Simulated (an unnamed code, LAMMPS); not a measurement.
# How settings change the result for amorphous 62In2O3-38SiO2 (mol %) (89 atoms), part 2 of 3

One fixed geometry of amorphous 62In2O3-38SiO2 (mol %) (89 atoms) is solved on a ladder of settings. A setting counts as converged where the r.m.s. difference of forces stays under 1 % of the r.m.s. force.

unnamed code; Kohn-Sham DFT, PBE, PAW (set soft_2), plane waves.

The cell: 26 In, 8 Si and 55 O. The quench rate of 50 K/ps is orders of magnitude faster than experiment. The starting topology of bonds comes from the classical model. Sampling is at Γ alone, for a cell whose shortest periodic width is 11 Å.

So far. Step 3 (Plane-wave single point): The r.m.s. force component of 0.37 eV/Å and the pressure of -2.5 GPa set the scale for the differences below.

## (4) Support functions low

With localised support functions most steps grow linearly with size, though the diagonalisation grows faster unless the density matrix is cut; this run measures error and cost at this size.

This step: Kohn-Sham DFT, PBE, PAW (set soft_2), localised support functions (low) (unnamed code).

Input file input.yaml:

```yaml
crystal:
  lattice:
    - [10.8172, 0.0, 0.0]
    - [0.0, 10.8172, 0.0]
    - [0.0, 0.0, 10.8172]
  atoms:
    [... the 89 atom lines of step 3 ...]
kpoints:
  mp_grid: { grid: [1, 1, 1] }
hamiltonian:
  xc: pbe
scf:
  occupations: { method: fermi_dirac, width: 0.025 }
  eigensolver: { kind: { support_functions: { accuracy: low } } }
  max_iter: 150
output:
  forces: true
  stress: true
  populations: true
  dos:
    method: { smearing: { sigma: 0.08 } }
    de: 0.1
    projected: { site_lists: { In: [In], O: [O], Si: [Si] } }
```

On the command line:

```sh
dft run input.yaml --threads 4 --pin off --max-ram 8192MiB --backend cpu --events-out ev --progress --plain --runs-dir out
```

Numbers of over 12 decimals in the logs are rounded to 6 here.

The program printed:

```text
Warning: scf.eigensolver.kind.support_functions: disabling space-group detection — the functions' gradient is summed over unrotated k-points, so no spatial operation reduces the k-mesh or symmetrises the density; time reversal is kept, so that k and −k are solved as one point where they differ and the mesh holds both, and exact exchange and, on two spinor components, a DFT+U term hold to it where the run has them: [...]
settings of this run that can trade accuracy for cost: scf.eigensolver.kind.support_functions; scf.eigensolver.kind.support_functions.accuracy: low [...]
[...]
Crystal: 89 atoms, lattice volume = 1265.740 Å³
Basis set: ecut = 420 eV, 24837 PW (Γ), exchange–correlation on 150×150×150 points (8 copies of the dense FFT grid, shifted against one another)
Bands: 420, of which v1, the nominal top of the filled ones, is band 350 counted from 1 (349 counted from 0)
Symmetry: 1 space group operations
k-points: 1
[...]
SCF iter   1: F=—  HF=-181814.317557 eV  |F-HF|=—  |Δ(HF+E_count)|=         —  Δρ=9.33e-2  dr2=1.01e2  ethr=1.00e-1
[...]
SCF iter  17: F=—  HF=-181857.025976 eV  |F-HF|=—  |Δ(HF+E_count)|=   1.14e-3  Δρ=2.85e-5  dr2=2.74e-5  ethr=8.79e-9  κ⁻¹=6.7e-4(r=7)
SCF iter  18: F=-181857.026970 eV  HF=-181857.026977 eV  |F-HF|=6.36e-6  |Δ(HF+E_count)|=   1.00e-3  Δρ=1.48e-5  dr2=1.13e-5  ethr=3.91e-9
SCF 1 converged in 18 iterations: F = -181857.055648 eV  dr2 = 1.13e-5
[...]
output.dos: on the support functions the solved levels are converged up to 6.903 eV from the Fermi level, so that the curves end at 6.375 eV, below the run's highest bands: a larger scf.n_extra_bands or scf.max_iter (beside forces or a stress its default or more) can extend them
SCF converged after 18 iterations
Stability not checked: this state was not tested for a lower state beside it, because the mixer in use, unlike msr1, does not test its closes by its own steps (another_mixer; see scf.mixing.algorithm and scf.lower_state_search)
Free energy (F): -181857.055648 eV
[...]
Internal energy: -181857.055647 eV  (E = F + TS)
E sigma→0 (E₀):  -181857.055647 eV
Entropy (-TS):   -0.000001 eV (-0.000 meV/atom)
Fermi energy:    6.763032 eV
[...]
Σ components = -181857.055648   (vs F -181857.055648, Δ=0.00e0)
--- Forces (eV/Å), atoms counted from 1 ---
  atom   1  In     0.09175315     0.08485799     0.09962937
  atom   2  In     0.26279089     0.99923043    -0.89206202
  atom   3  In     0.15168287    -0.72475224    -0.31229322
  atom   4  In    -0.01595965    -0.12023833     0.82302511
[...]
atom  89  O      0.36372541    -0.29249100    -0.12435267
  max |Σ_I F_I| component: 2.31e-3 eV/Å
--- Stress (GPa, compression-positive) ---
       -0.137593       0.687340       0.392900
        0.687342      -3.799088      -1.018534
        0.392897      -1.018533      -3.608540
  P = ⅓ Tr σ = -2.5151 GPa (-25.151 kbar)
--- Band table (eV) ---
[...]
guard bands above this table: 27 of the run's 420 bands (output.publish_guard_bands: true publishes all)
--- Löwdin populations: 89 sites ---
  site symbol       q [e]
     0     In     11.7784
     1     In     11.7718
     2     In     11.7440
[...]
88      O      6.7554
  spilling = 0.005045 (of n_electrons = 700.000000)
[...]
```

Wall time 2.5 min (4 threads of Intel Xeon Platinum 8488C (Sapphire Rapids), shared host); peak memory 3.2 GiB; 9.5 min of CPU time.

The program notes that the band table was not solved further than the SCF left it and it switched symmetry off.

Keys that differ from the reference: support_functions.accuracy = "low" and scf.max_iter = 150.

Forces differ from the reference by 1.2 meV/Å r.m.s., 0.33 % of their size, within a tolerance of 1 %; the energy by -5.6 meV/atom. The two runs also began from different starting densities, which bears on cycles and time.

## (5) Functional PBEsol

PBEsol restores the gradient expansion of exchange for slowly varying densities and usually gives shorter bonds in solids than PBE.

This step: Kohn-Sham DFT, PBEsol, PAW (set soft_2), plane waves (unnamed code).

input.yaml, the sections that differ from step 4:

```yaml
hamiltonian:
  xc: pbesol
scf:
  occupations: { method: fermi_dirac, width: 0.025 }
output:
  forces: true
  stress: true
  populations: true
  dos:
    method: { smearing: { sigma: 0.08 } }
    de: 0.1
    projected: { site_lists: { In: [In], O: [O], Si: [Si] } }
  eigenvalues: true
# crystal, kpoints: as in step 4
```

The program printed:

```text
[...]
Crystal: 89 atoms, lattice volume = 1265.740 Å³
Basis set: ecut = 420 eV, 24837 PW (Γ), exchange–correlation on 150×150×150 points (8 copies of the dense FFT grid, shifted against one another)
Bands: 439, of which v1, the nominal top of the filled ones, is band 350 counted from 1 (349 counted from 0)
Symmetry: 1 space group operations
[...]
k-points: 1
[...]
SCF iter   1: F=—  HF=-179497.378456 eV  |F-HF|=—  |Δ(HF+E_count)|=         —  Δρ=1.45e-2  dr2=2.14e0  ethr=1.77e-3  ⟨swp⟩=6.0  Hψ=1873  notcnv=0  defer=12
[...]
SCF iter  11: F=—  HF=-179496.794620 eV  |F-HF|=—  |Δ(HF+E_count)|=   2.13e-7  Δρ=3.63e-6  dr2=1.67e-7  ethr=5.49e-11  ⟨swp⟩=2.0  Hψ=704  notcnv=0  defer=84
SCF iter  12: F=-179496.794621 eV  HF=-179496.794621 eV  |F-HF|=3.38e-9  |Δ(HF+E_count)|=   3.89e-8  Δρ=1.12e-6  dr2=1.70e-8  ethr=1.43e-11  ⟨swp⟩=12.0  Hψ=2102  notcnv=0
SCF 1 converged in 12 iterations: F = -179496.794621 eV  dr2 = 1.70e-8
[...]
SCF converged after 12 iterations
Free energy (F): -179496.794621 eV
[...]
Internal energy: -179496.794615 eV  (E = F + TS)
E sigma→0 (E₀):  -179496.794618 eV
Entropy (-TS):   -0.000006 eV (-0.000 meV/atom)
Fermi energy:    6.581295 eV
[...]
Σ components = -179496.794621   (vs F -179496.794621, Δ=0.00e0)
--- Forces (eV/Å), atoms counted from 1 ---
  atom   1  In    -0.03987235    -0.03378995    -0.08554880
  atom   2  In     0.21083332     0.92467620    -0.94181665
  atom   3  In     0.11262339    -0.61568152    -0.30338722
  atom   4  In    -0.02375261    -0.14659828     0.80237118
[...]
atom  89  O      0.40554559    -0.17294477    -0.02543235
  max |Σ_I F_I| component: 1.09e-5 eV/Å
--- Stress (GPa, compression-positive) ---
       -4.700376       0.646156       0.381739
        0.646156      -8.277101      -0.970916
        0.381739      -0.970916      -8.029952
  P = ⅓ Tr σ = -7.0025 GPa (-70.025 kbar)
--- Band table (eV) ---
[...]
--- Löwdin populations: 89 sites ---
  site symbol       q [e]
     0     In     11.8079
     1     In     11.8061
     2     In     11.7760
[...]
88      O      6.7367
  spilling = 0.005139 (of n_electrons = 700.000000)
```

Elapsed: 21 s, on 4 threads; peak memory 1.9 GiB; 74 s of CPU time.

Forces differ from the reference by 58 meV/Å r.m.s., 16 % of their size; the pressure by -4.5 GPa and the gap by -0.075 eV.

## (6) Functional r2SCAN (500 eV)

The meta-GGA r2SCAN uses the kinetic energy density as well as the density and its gradient. Besides, the cutoff goes from 420 to 500 eV.

This step: Kohn-Sham DFT, r2SCAN, PAW (set soft_2), plane waves (unnamed code).

input.yaml, as its differences from that of step 5:

```diff
@@ -10,3 +10,3 @@
 hamiltonian:
-  xc: pbesol
+  xc: r2scan
 scf:
```

The program printed:

```text
[...]
Crystal: 89 atoms, lattice volume = 1265.740 Å³
Basis set: ecut = 500 eV, 31967 PW (Γ), exchange–correlation on 320×320×320 points (64 copies of the dense FFT grid, shifted against one another)
Bands: 439, of which v1, the nominal top of the filled ones, is band 350 counted from 1 (349 counted from 0)
Symmetry: 1 space group operations
[...]
k-points: 1
[...]
SCF iter   1: F=—  HF=-182322.915327 eV  |F-HF|=—  |Δ(HF+E_count)|=         —  Δρ=1.12e-2  dr2=1.39e0  dr2_τ=3.86e0  ethr=1.77e-3  ⟨swp⟩=6.0  Hψ=1872  notcnv=0  defer=15
[...]
SCF iter  10: F=—  HF=-182324.249801 eV  |F-HF|=—  |Δ(HF+E_count)|=   2.07e-9  Δρ=3.12e-6  dr2=1.22e-7  dr2_τ=1.58e-8  ethr=1.07e-10  ⟨swp⟩=2.0  Hψ=704  notcnv=0  defer=84
SCF iter  11: F=-182324.249801 eV  HF=-182324.249801 eV  |F-HF|=7.63e-9  |Δ(HF+E_count)|=   4.36e-8  Δρ=1.11e-6  dr2=1.78e-8  dr2_τ=1.31e-9  ethr=1.43e-11  ⟨swp⟩=12.0  Hψ=2108  notcnv=0
SCF 1 converged in 11 iterations: F = -182324.249801 eV  dr2 = 1.78e-8
[...]
SCF converged after 11 iterations
Free energy (F): -182324.249801 eV
[...]
Internal energy: -182324.249801 eV  (E = F + TS)
E sigma→0 (E₀):  -182324.249801 eV
Fermi energy:    6.620275 eV
[...]
Σ components = -182324.249801   (vs F -182324.249801, Δ=0.00e0)
--- Forces (eV/Å), atoms counted from 1 ---
  atom   1  In    -0.05246447     0.00555720    -0.09830551
  atom   2  In     0.18209408     0.95910489    -0.97510867
  atom   3  In     0.13560513    -0.64991155    -0.35540623
  atom   4  In    -0.04897411    -0.12145458     0.85459781
[...]
atom  89  O      0.56091003    -0.29322903    -0.18756060
  max |Σ_I F_I| component: 8.49e-5 eV/Å
--- Stress (GPa, compression-positive) ---
       -5.415027       0.714343       0.416711
        0.714345      -9.317179      -1.026130
        0.416711      -1.026130      -9.065093
  P = ⅓ Tr σ = -7.9324 GPa (-79.324 kbar)
--- Band table (eV) ---
[...]
--- Löwdin populations: 89 sites ---
  site symbol       q [e]
     0     In     11.6947
     1     In     11.6885
     2     In     11.6633
[...]
88      O      6.7979
  spilling = 0.005271 (of n_electrons = 700.000000)
```

The job ended after 35 s (4 threads; peak memory 3.7 GiB; 2.2 min of CPU time).

Forces differ from the reference by 93 meV/Å r.m.s., 25 % of their size; the pressure by -5.4 GPa and the gap by +0.51 eV.

## (7) Support functions medium

The cell is solved in localised support functions. Besides, the program derives a nominal cutoff of 464 eV for this run, against the reference's 420.

This step: Kohn-Sham DFT, PBE, PAW (set soft_2), localised support functions (medium) (unnamed code).

input.yaml, the sections that differ from step 6:

```yaml
hamiltonian:
  xc: pbe
scf:
  occupations: { method: fermi_dirac, width: 0.025 }
  eigensolver: { kind: { support_functions: { accuracy: medium } } }
  max_iter: 150
output:
  forces: true
  stress: true
  populations: true
  dos:
    method: { smearing: { sigma: 0.08 } }
    de: 0.1
    projected: { site_lists: { In: [In], O: [O], Si: [Si] } }
# crystal, kpoints: as in step 6
```

The program printed:

```text
[...]
Warning: basis.ecutwfc = 464 eV, auto-derived: no grid that the accuracy of the support functions lays serves the files at the lower one that their records recommend; a deck with other species or settings can derive another value
[...]
Crystal: 89 atoms, lattice volume = 1265.740 Å³
Basis set: ecut = 464 eV, 28545 PW (Γ), exchange–correlation on 160×160×160 points (8 copies of the dense FFT grid, shifted against one another)
Bands: 420, of which v1, the nominal top of the filled ones, is band 350 counted from 1 (349 counted from 0)
Symmetry: 1 space group operations
k-points: 1
[...]
SCF iter   1: F=—  HF=-181814.323158 eV  |F-HF|=—  |Δ(HF+E_count)|=         —  Δρ=9.33e-2  dr2=1.01e2  ethr=1.00e-1
[...]
SCF iter  20: F=—  HF=-181857.030070 eV  |F-HF|=—  |Δ(HF+E_count)|=   7.92e-4  Δρ=8.28e-6  dr2=2.99e-6  ethr=7.84e-10  κ⁻¹=5.5e-4(r=7)
SCF iter  21: F=-181857.030784 eV  HF=-181857.030785 eV  |F-HF|=8.35e-7  |Δ(HF+E_count)|=   7.16e-4  Δρ=5.62e-6  dr2=1.07e-6  ethr=4.27e-10
SCF 1 converged in 21 iterations: F = -181857.057022 eV  dr2 = 1.07e-6
[...]
SCF converged after 21 iterations
[...]
Free energy (F): -181857.057022 eV
[...]
Internal energy: -181857.057021 eV  (E = F + TS)
E sigma→0 (E₀):  -181857.057021 eV
Entropy (-TS):   -0.000001 eV (-0.000 meV/atom)
Fermi energy:    6.763027 eV
[...]
Σ components = -181857.057022   (vs F -181857.057022, Δ=0.00e0)
--- Forces (eV/Å), atoms counted from 1 ---
  atom   1  In     0.09185926     0.08471934     0.09962912
  atom   2  In     0.26268407     0.99962968    -0.89203967
  atom   3  In     0.15173319    -0.72477336    -0.31222672
  atom   4  In    -0.01597845    -0.12036288     0.82297394
[...]
atom  89  O      0.36364378    -0.29247533    -0.12411472
  max |Σ_I F_I| component: 1.94e-3 eV/Å
--- Stress (GPa, compression-positive) ---
       -0.137565       0.687223       0.393037
        0.687223      -3.798593      -1.018668
        0.393034      -1.018668      -3.607989
  P = ⅓ Tr σ = -2.5147 GPa (-25.147 kbar)
--- Band table (eV) ---
[...]
--- Löwdin populations: 89 sites ---
  site symbol       q [e]
     0     In     11.7784
     1     In     11.7719
     2     In     11.7440
[...]
88      O      6.7553
  spilling = 0.005045 (of n_electrons = 700.000000)
[...]
```

It took 2.5 min on 4 threads; peak memory 3.2 GiB; 9.4 min of CPU time.

Keys that differ from the reference: support_functions.accuracy = "medium" and scf.max_iter = 150.

Forces differ from the reference by 1.2 meV/Å r.m.s., 0.33 % of their size, within a tolerance of 1 %; the energy by -5.6 meV/atom. The two runs also began from different starting densities, which bears on cycles and time.

## (8) Other settings

Changed here: scf.initial_density.chi_scale = 0.0 and scf.lower_state_search = "light".

This step: Kohn-Sham DFT, PBE, PAW (set soft_2), plane waves (unnamed code).

input.yaml, the sections that differ from step 7:

```yaml
kpoints:
  mp_grid: { grid: [1, 1, 1], shift: [0.0, 0.0, 0.0] }
scf:
  occupations: { method: fermi_dirac, width: 0.025 }
  initial_density: { chi_scale: 0.0 }
  lower_state_search: light
output:
  forces: true
  stress: true
  populations: true
  dos:
    method: { smearing: { sigma: 0.08 } }
    de: 0.1
    projected: { site_lists: { In: [In], O: [O], Si: [Si] } }
  eigenvalues: true
# crystal, hamiltonian: as in step 7
```

The program printed:

```text
[...]
Crystal: 89 atoms, lattice volume = 1265.740 Å³
Basis set: ecut = 420 eV, 24837 PW (Γ), exchange–correlation on 150×150×150 points (8 copies of the dense FFT grid, shifted against one another)
Bands: 439, of which v1, the nominal top of the filled ones, is band 350 counted from 1 (349 counted from 0)
Symmetry: 1 space group operations
[...]
k-points: 1
[...]
SCF iter   1: F=—  HF=-181954.591558 eV  |F-HF|=—  |Δ(HF+E_count)|=         —  Δρ=1.57e-1  dr2=3.39e2  ethr=3.10e-3  ⟨swp⟩=5.0  Hψ=1525  notcnv=0  defer=61
[...]
SCF iter  14: F=—  HF=-181856.560031 eV  |F-HF|=—  |Δ(HF+E_count)|=   6.00e-7  Δρ=4.46e-6  dr2=2.49e-7  ethr=1.43e-10  ⟨swp⟩=2.0  Hψ=683  notcnv=0  defer=84
SCF iter  15: F=-181856.560031 eV  HF=-181856.560031 eV  |F-HF|=2.00e-8  |Δ(HF+E_count)|=   2.68e-8  Δρ=1.23e-6  dr2=1.96e-8  ethr=1.43e-11  ⟨swp⟩=13.0  Hψ=2523  notcnv=0
SCF 1 converged in 15 iterations: F = -181856.560031 eV  dr2 = 1.96e-8
[...]
SCF converged after 15 iterations
Free energy (F): -181856.560031 eV
[...]
Internal energy: -181856.560029 eV  (E = F + TS)
E sigma→0 (E₀):  -181856.560030 eV
Entropy (-TS):   -0.000001 eV (-0.000 meV/atom)
Fermi energy:    6.762721 eV
[...]
Σ components = -181856.560031   (vs F -181856.560031, Δ=0.00e0)
--- Forces (eV/Å), atoms counted from 1 ---
  atom   1  In     0.09324865     0.08669923     0.10118469
  atom   2  In     0.26287726     1.00139755    -0.89372877
  atom   3  In     0.15352712    -0.72673017    -0.31215710
  atom   4  In    -0.01608915    -0.12027646     0.82534415
[...]
atom  89  O      0.36370324    -0.29380421    -0.12577838
  max |Σ_I F_I| component: 2.83e-5 eV/Å
--- Stress (GPa, compression-positive) ---
       -0.121635       0.691918       0.393433
        0.691917      -3.780979      -1.016831
        0.393434      -1.016831      -3.592570
  P = ⅓ Tr σ = -2.4984 GPa (-24.984 kbar)
--- Band table (eV) ---
[...]
--- Löwdin populations: 89 sites ---
  site symbol       q [e]
     0     In     11.7781
     1     In     11.7718
     2     In     11.7438
[...]
88      O      6.7557
  spilling = 0.005024 (of n_electrons = 700.000000)
```

Elapsed: 19 s, on 4 threads; peak memory 1.9 GiB.

Forces differ from the reference by 0.011 meV/Å r.m.s., 0.0031 % of their size, well within a tolerance of 1 %.

## (9) All settings compared

Each row is set against the plane-wave reference (Kohn-Sham DFT, PBE, PAW (set soft_2), plane waves; r.m.s. force component 0.368 eV/Å). Energies are set beside the reference only for runs with its functional, potentials and electron count. Times are for 4 threads of Intel Xeon Platinum 8488C (Sapphire Rapids), shared host. The reference's time includes Bader charges, ELF and grids, which some other runs skip.

```tsv
run	Δ force, r.m.s. (meV/Å)	share of r.m.s. force (%)	Δ energy (meV/atom)	Δ pressure (GPa)	Δ gap (eV)	cycles	time	host memory (GiB)
reference	-	-	-	-	-	10	3.6 min	2.0
support functions low	1.23	0.334	-5.57	-0.0167	0.002	18	2.5 min	3.2
functional PBEsol	58.1	15.8	-	-4.50	-0.0754	12	21 s	1.9
functional r2SCAN (500 eV)	92.6	25.1	-	-5.43	0.506	11	35 s	3.7
support functions medium	1.23	0.334	-5.58	-0.0163	0.0017	21	2.5 min	3.2
scf.initial_density.chi_scale = 0.0 and scf.lower_state_search = "light"	0.011	0.0031	0	0	0	15	19 s	1.9
```

[end of part 2 of 3]

[Logs are printed without paths, hosts, clocks, repeated set-up lines and the standing remarks that a program may print on its own settings, such as how far it seeks lower states.]

[Hosts, paths, dates, database ids (printed as entryN), source tags and the programs' standing remarks are cut or masked in the printed files.]
